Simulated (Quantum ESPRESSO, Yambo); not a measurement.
A series of runs on HfS2 (1T monolayer).

The cell holds 3 atoms: 1 Hf and 2 S. Its edges and angles: a = 3.654 Å, b = 3.654 Å, c = 16.000 Å, α = 90.0°, β = 90.0°, γ = 120.0°. Vacuum lies along c.

```xyz
3
Lattice="3.6538 0.0000 0.0000 -1.8269 3.1643 0.0000 0.0000 0.0000 16.0000" Properties=species:S:1:pos:R:3
Hf    0.0000    0.0000    8.0000
S     0.0000    2.1095    9.4429
S     1.8269    1.0548    6.5571
```

The structure was relaxed with PBE. The runs that relaxed it are not among those shown. Spin-orbit coupling is left out unless a run names it.

Gaps on the mesh. One mesh (6×6×1), Godby-Needs plasmon pole, 98 bands in every cell; biaxial strain per length. Bindings count from the shifted direct gap of the exciton run. Program: Yambo 5.3.0.

| run | strain (%) | PBE gap (eV) | G0W0 gap (eV) |
| --- | --- | --- | --- |
| -2 % | -2 | 1.089 | 2.661 |
| -1 % | -1 | 1.221 | 2.835 |
| +0 % | 0 | 1.346 | 2.996 |
| +2 % | 2 | 1.569 | 3.278 |
| +4 % | 4 | 1.763 | 3.514 |

Fit the last column against the strain by a parabola and predict the withheld run, +1 % (strain = 1). How good is the prediction?

A parabola y = a + b x + c x² by least squares on 5 rows; the slopes between neighbouring rows, +0.1735, +0.1610, +0.1409 and +0.1183 eV per %, show how far the series bends.

G0W0: 2.995 +0.1542 x −0.0061 x² eV, with an r.m.s. residual of 0.001 eV. It predicts 3.143 eV; the run gave 3.140 eV, a miss of −0.003 eV, 0 % of the range of the series. The prediction is good.

At zero strain the slopes are +120 (PBE) and +154 (G0W0) meV per %.

Limits: not at the basis limit; no spin-orbit coupling.

Wall times in the study that this comes from, which may hold more runs than are used here (PBE, HfS2, 3 atoms, cutoff 50 Ry), on shared hosts:

| program | run | k-mesh | bands | hardware | runs | wall time |
| --- | --- | --- | --- | --- | --- | --- |
| Quantum ESPRESSO's pw.x | SCF | 9×9×1 | – | 8 MPI ranks of AMD EPYC 7R43 (Zen 3) | 4 | 10 to 14 s each |
| Quantum ESPRESSO's pw.x | states at fixed density | 6×6×1 | 98 | 8 MPI ranks of AMD EPYC 7R43 (Zen 3) | 6 | 9.1 to 11 s each |
| Quantum ESPRESSO's pw.x | SCF | 12×12×1 | – | 8 MPI ranks of AMD EPYC 7R43 (Zen 3) | 2 | 17 to 21 s each |

Each time is that of one step. Some steps read the files of earlier runs, which need not all be listed here.

[Paths, hosts, dates, memory and timing lines, banners, echoed tables and standing remarks are left out of the program output.]

[Logs are printed without paths, hosts, clocks, repeated set-up lines and the standing remarks that a program may print on its own settings, such as how far it seeks lower states.]

[Runs of the session that timed out or met a known fault of the program may be left out.]

[Hosts, paths, dates, database ids (printed as entryN), source tags and the programs' standing remarks are cut or masked in the printed files.]

[This study's Quantum ESPRESSO runs used version 7.5.]
